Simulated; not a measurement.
# C chain started as a zigzag: period, moment and channels by functional, part 2 of 2

Wanted: the relaxed geometry and the open channels of the C chain started as a zigzag, by several methods.

DFT PBE, plane waves, PAW; relaxation of a chain's period (the session's first sound run).

So far, conductance of the lead as this run defines it (G₀): 2.00 in steps 3, 5 and 7.

**8. The relaxed wire, cutoff 500 eV**

This step: DFT r2SCAN, plane waves, PAW; relaxation of a chain's period.

The relaxation is repeated under another functional. r2SCAN also reads the kinetic-energy density; it often gives larger moments and wider gaps than PBE, at a higher cost. Against the first PBE run of this kind, the cutoff is 500 eV against 420.

Contents of input.yaml:

```yaml
crystal:
  lattice:
    - [9.0, 0.0, 0.0]
    - [0.0, 7.5, 0.0]
    - [0.0, 0.0, 2.5499526482]
  atoms:
    - { symbol: C, position: [0.462337948, 0.5, 0.0], spin: 0.3 }
    - { symbol: C, position: [0.537662052, 0.5, 0.5], spin: 0.3 }
magnetization:
  spin_polarized: true
kpoints:
  mp_grid: { grid: [1, 1, 32] }
scf:
  occupations: { method: fermi_dirac, width: 0.05 }
hamiltonian:
  xc: r2scan
relax:
  cell: { fix: [a, b, alpha, beta, gamma] }
  max_steps: 60
```

Command:

```
$ dft run input.yaml --threads 4 --pin off --max-ram 8192MiB --backend cpu --events-out ev --progress --plain --runs-dir out
```

Wall time 29 s (4 threads of Arm Neoverse V2, shared host); peak memory 0.79 GiB; 1.8 min of CPU time.

Step by step:

```
step  energy less that of the first step (eV)  largest force component (eV/Å)  pressure (GPa)  volume (Å³)
   1                                   0.0000                          6.9083           -3.56       172.12
   2                                  -0.9073                          4.5236           -2.63       172.50
   3                                  -1.5432                          0.5438            3.29       164.06
   4                                  -1.8624                          0.6090           -0.33       172.50
   5                                  -1.8964                          0.0047            0.11       171.87
   6                                  -1.8966                          0.0001            0.01       172.07
  7*                                  -1.8966                          0.0001            0.02       172.07
```

Relaxation steps marked * repeat the geometry before them on a plane-wave basis chosen anew for their cell, so energy and pressure can jump there.

The run keeps the 8 symmetry operations that it works with, so distortions that break them were not tested.

```
cell as run  before  after  change
      c (Å)   2.550  2.549  -0.0 %
```

The atoms that moved most (Å, along periodic axes as changes of fractional coordinates times the final cell, across vacuum about the mean position):

```
atom      dx     dy     dz  length
  C1   0.339  0.000  0.000   0.339
  C2  -0.339  0.000  0.000   0.339
```

The relaxed structure:

```cif
data_structure
_symmetry_space_group_name_H-M 'P 1'
_symmetry_Int_Tables_number 1
_cell_length_a 9.0000
_cell_length_b 7.5000
_cell_length_c 2.5492
_cell_angle_alpha 90.000
_cell_angle_beta 90.000
_cell_angle_gamma 90.000
_cell_volume 172.07
loop_
_atom_site_label
_atom_site_type_symbol
_atom_site_fract_x
_atom_site_fract_y
_atom_site_fract_z
_atom_site_occupancy
C1 C 0.50000 0.50000 0.00000 1
C2 C 0.50000 0.50000 0.50000 1
```

The cell's length comes to 2.549 Å, -0.6 % against the first run, with no moment. The two atoms stand evenly on a line, so the true period is half of it.

**9. The perfect wire, level r2SCAN, cutoff 500 eV**

This step: DFT r2SCAN, plane waves, PAW; channels and complex bands of a perfect chain.

The channels are counted again under r2SCAN, at the period that it gave. Its window is narrower, to save time.

Contents of input.yaml:

```yaml
crystal:
  lattice:
    - [9.0, 0.0, 0.0]
    - [0.0, 7.5, 0.0]
    - [0.0, 0.0, 2.5492225322]
  atoms:
    - { symbol: C, position: [0.500000958, 0.5, 0.0] }
    - { symbol: C, position: [0.499999042, 0.5, 0.5] }
kpoints:
  mp_grid: { grid: [1, 1, 32] }
  band_path: { path: ["Γ", Z], npoints: 60 }
scf:
  occupations: { method: fermi_dirac, width: 0.05 }
hamiltonian:
  xc: r2scan
output:
  transmission:
    e_range: [-0.7, 0.7]
    de: 0.035
    kmesh: [1, 1]
    reduced_basis: true
    leads: [[0, 0]]
  dos: { projected: true, e_range: [-6, 4] }
```

It took 8 s on 4 threads; peak memory 0.78 GiB.

The open channels of the lead, one spin stays at 2 for energy from -0.7 to 0.7 eV.

At the computed energy nearest the Fermi level there are 2 channels a spin, and the thermal average gives 2.00 G₀.

**10. The series together**

Times are for 4 threads of Arm Neoverse V2, shared host. Results by setting:

```
no.   level  conductance of the lead as this run defines it (G₀)   time  memory (GiB)
  1     PBE                                                2.000  7.6 s          0.44
  2  PBEsol                                                2.000  7.5 s          0.43
  3     LDA                                                2.000  6.9 s          0.43
  4  r2SCAN                                                2.000    8 s          0.78
```

**11. The relaxed wire, cutoff 1115.67 eV**

This step: DFT PBE, plane waves, norm-conserving; relaxation of a chain's period.

The same functional on other atomic datasets tests how far the result hangs on the treatment of the cores. Against the first PBE run of this kind, the cutoff is 1115.67 eV against 420.

Contents of input.yaml:

```yaml
crystal:
  lattice:
    - [9.0, 0.0, 0.0]
    - [0.0, 7.5, 0.0]
    - [0.0, 0.0, 2.5499526482]
  atoms:
    - { symbol: C, position: [0.462337948, 0.5, 0.0], spin: 0.3 }
    - { symbol: C, position: [0.537662052, 0.5, 0.5], spin: 0.3 }
magnetization:
  spin_polarized: true
kpoints:
  mp_grid: { grid: [1, 1, 32] }
scf:
  occupations: { method: fermi_dirac, width: 0.05 }
hamiltonian:
  xc: pbe
  pseudopotentials: { kind: nc, accuracy: standard }
relax:
  cell: { fix: [a, b, alpha, beta, gamma] }
  max_steps: 60
```

The job ended after 31 s (4 threads; peak memory 0.83 GiB; 2 min of CPU time).

The cell's length comes to 2.564 Å, -0.1 % against the first run, with no moment. The two atoms stand evenly on a line, so the true period is half of it.

**12. The relaxed wire**

This step: DFT PBE, plane waves, PAW; relaxation of a chain's period.

No moment formed, so a run without spin should agree; this checks it and saves time.

input.yaml, the sections that differ from step 11:

```yaml
crystal:
  lattice:
    - [9.0, 0.0, 0.0]
    - [0.0, 7.5, 0.0]
    - [0.0, 0.0, 2.5499526482]
  atoms:
    - { symbol: C, position: [0.462337948, 0.5, 0.0] }
    - { symbol: C, position: [0.537662052, 0.5, 0.5] }
hamiltonian:
  xc: pbe
# kpoints, scf, relax: as in step 11
# magnetization: removed
```

Run time: 3.4 s. Hardware: 4 threads; peak memory 0.36 GiB.

The cell's length comes to 2.565 Å, +0.0 % against the first run, with spin left out. The two atoms stand evenly on a line, so the true period is half of it.

**13. Side by side**

Times are for 4 threads of Arm Neoverse V2, shared host. The series side by side:

```
no.          level  cell length along the wire (Å)   time  memory (GiB)
  1            PBE                           2.565  8.7 s          0.39
  2         PBEsol                           2.563  7.8 s          0.39
  3            LDA                           2.550  6.4 s          0.37
  4         r2SCAN                           2.549   29 s          0.79
  5  PBE, NC files                           2.564   31 s          0.83
  6   PBE, no spin                           2.565  3.4 s          0.36
```

**14. Two-component spinors**

This step: DFT PBE, plane waves, fully relativistic PAW; channels of a perfect chain with spin-orbit coupling.

Spin-orbit coupling mixes the spins and splits bands that cross or touch without it, so it can open or close channels. Fully relativistic datasets take the place of the scalar ones. The window is narrow, since spinor matrices are twice as large.

Contents of input.yaml:

```yaml
crystal:
  lattice:
    - [9.0, 0.0, 0.0]
    - [0.0, 7.5, 0.0]
    - [0.0, 0.0, 2.5651506509]
  atoms:
    - { symbol: C, position: [0.499999787, 0.5, 0.0] }
    - { symbol: C, position: [0.500000213, 0.5, 0.5] }
kpoints:
  mp_grid: { grid: [1, 1, 32] }
  band_path: { path: ["Γ", Z], npoints: 60 }
scf:
  occupations: { method: fermi_dirac, width: 0.05 }
hamiltonian:
  xc: pbe
  pseudopotentials: { kind: paw_fr }
output:
  transmission:
    e_range: [-0.42, 0.42]
    de: 0.035
    kmesh: [1, 1]
    reduced_basis: false
    leads: [[0, 0]]
magnetization:
  noncollinear: true
  spin_orbit: true
```

Wall time 6.7 min (4 threads); peak memory 3.9 GiB.

This step gave:

* energy at zero smearing: -499.9140 eV
* channels at the energy nearest the Fermi level, both spins: 4

The open channels of the lead, both spins stays at 4 for energy from -0.42 to 0.42 eV.

The slowest values at each energy, most degenerate partners merged, listed up to 1.5 1/Å. The Im kz of the slowest decaying states by energy, zero at the Fermi level:

```
energy (eV)  decay 1 (Å⁻¹)  decay 2 (Å⁻¹)  decay 3 (Å⁻¹)  decay 4 (Å⁻¹)
     -0.420          0.868           1.11           1.31           1.31
     -0.385          0.867           1.11           1.30           1.31
     -0.350          0.867           1.11           1.30           1.30
     -0.280          0.867           1.10           1.29           1.30
     -0.245          0.866           1.09           1.29           1.29
     -0.210          0.866           1.09           1.28           1.29
     -0.175          0.866           1.08           1.28           1.29
     -0.140          0.865           1.08           1.28           1.28
     -0.070          0.865           1.07           1.27           1.28
     -0.035          0.864           1.07           1.27           1.27
      0.000          0.864           1.06           1.26           1.27
      0.035          0.864           1.06           1.26           1.27
      0.070          0.863           1.05           1.26           1.26
      0.140          0.862           1.04           1.25           1.25
      0.175          0.862           1.04           1.24           1.25
      0.210          0.861           1.04           1.24           1.25
      0.245          0.861           1.03           1.24           1.24
      0.280          0.860           1.03           1.23           1.24
      0.350          0.860           1.02           1.23           1.23
      0.385          0.859           1.01           1.22           1.23
      0.420          0.858           1.01           1.22           1.22
```

The electronic bands at the labelled points (eV, zero at the Fermi level):

```
  point  band 5  band 6  band 7  band 8  band 9  band 10  band 11  band 12
      Γ   -5.32   -5.32   -5.32   -5.32    4.16     4.16     6.05     6.05
halfway   -3.98   -3.98   -3.97   -3.97    5.53     5.53     6.18     6.18
      Z    0.00    0.00    0.00    0.00    0.00     0.00     0.00     0.00
```

At the computed energy nearest the Fermi level there are 4 spinor channels, and the thermal average gives 2.00 G₀.

**15. A repeat with changed settings**

This step: DFT PBE, plane waves, PAW; channels and complex bands of a perfect chain; changed: scf.convergence.dr2_threshold = 0.0001, kpoints.mp_grid.grid = [1, 1, 11].

The atoms of the run on the perfect lead (PBE) are kept and the input is varied, to see whether the result depends on it. The ELF is not written this time.

Contents of input.yaml:

```yaml
crystal:
  lattice:
    - [9.0, 0.0, 0.0]
    - [0.0, 7.5, 0.0]
    - [0.0, 0.0, 2.5651506509]
  atoms:
    - { symbol: C, position: [0.499999787, 0.5, 0.0] }
    - { symbol: C, position: [0.500000213, 0.5, 0.5] }
kpoints:
  mp_grid: { grid: [1, 1, 11] }
  band_path: { path: ["Γ", Z], npoints: 60 }
scf:
  occupations: { method: fermi_dirac, width: 0.05 }
  convergence: { dr2_threshold: 0.0001 }
hamiltonian:
  xc: pbe
output:
  transmission:
    e_range: [-2, 2]
    de: 0.035
    kmesh: [1, 1]
    reduced_basis: true
    leads: [[0, 0]]
  dos: { projected: true, e_range: [-6, 4] }
  write_potential: true
  write_density: true
  volumetric_format: npy
```

Elapsed: 7.2 s, on 4 threads; peak memory 0.42 GiB.

Residual by cycle:

cycle, log10 residual and a bar from the least value:
```
        1       -2.2 ##############################
        2       -2.9 ###########################
        3       -5.4 #############
        4       -6.5 #######
        5       -7.0 #####
        6       -8.0
```

The run finished with changed settings (scf.convergence.dr2_threshold = 0.0001 and kpoints.mp_grid.grid = [1, 1, 11]); it serves as a test.

**16. Outcome**

```json
{
 "cell length, PBE": "2.565 Å",
 "cell length, PBEsol": "2.563 Å",
 "cell length, LDA": "2.550 Å",
 "cell length, r2SCAN": "2.549 Å",
 "cell length, PBE, NC files": "2.564 Å",
 "cell length, PBE, no spin": "2.565 Å",
 "conductance, PBE": "2.00 G₀",
 "conductance, PBEsol": "2.00 G₀",
 "conductance, LDA": "2.00 G₀",
 "conductance, r2SCAN": "2.00 G₀",
 "conductance, with spin-orbit coupling": "2.00 G₀"
}
```

**Reading.** Under PBE the cell's length is 2.57 Å, no moment survives, and it is a metal with 2 channels a spin next to the Fermi level, 2.00 G₀ at 300 K. The cell's length spans 0.6 % over the functionals, shortest under r2SCAN and longest under PBE. A perfect wire passes every open channel, so the conductance counts half a G₀ for each forward-moving state at the Fermi level, spin by spin. At the relaxed period it is a straight line with bonds of 1.28 Å. Transport is coherent and elastic here: the atoms are frozen, so scattering by vibrations plays no part.

[Logs are printed without paths, hosts, clocks, repeated set-up lines and the standing remarks that a program may print on its own settings, such as how far it seeks lower states.]

[Hosts, paths, dates, database ids (printed as entryN), source tags and the programs' standing remarks are cut or masked in the printed files.]
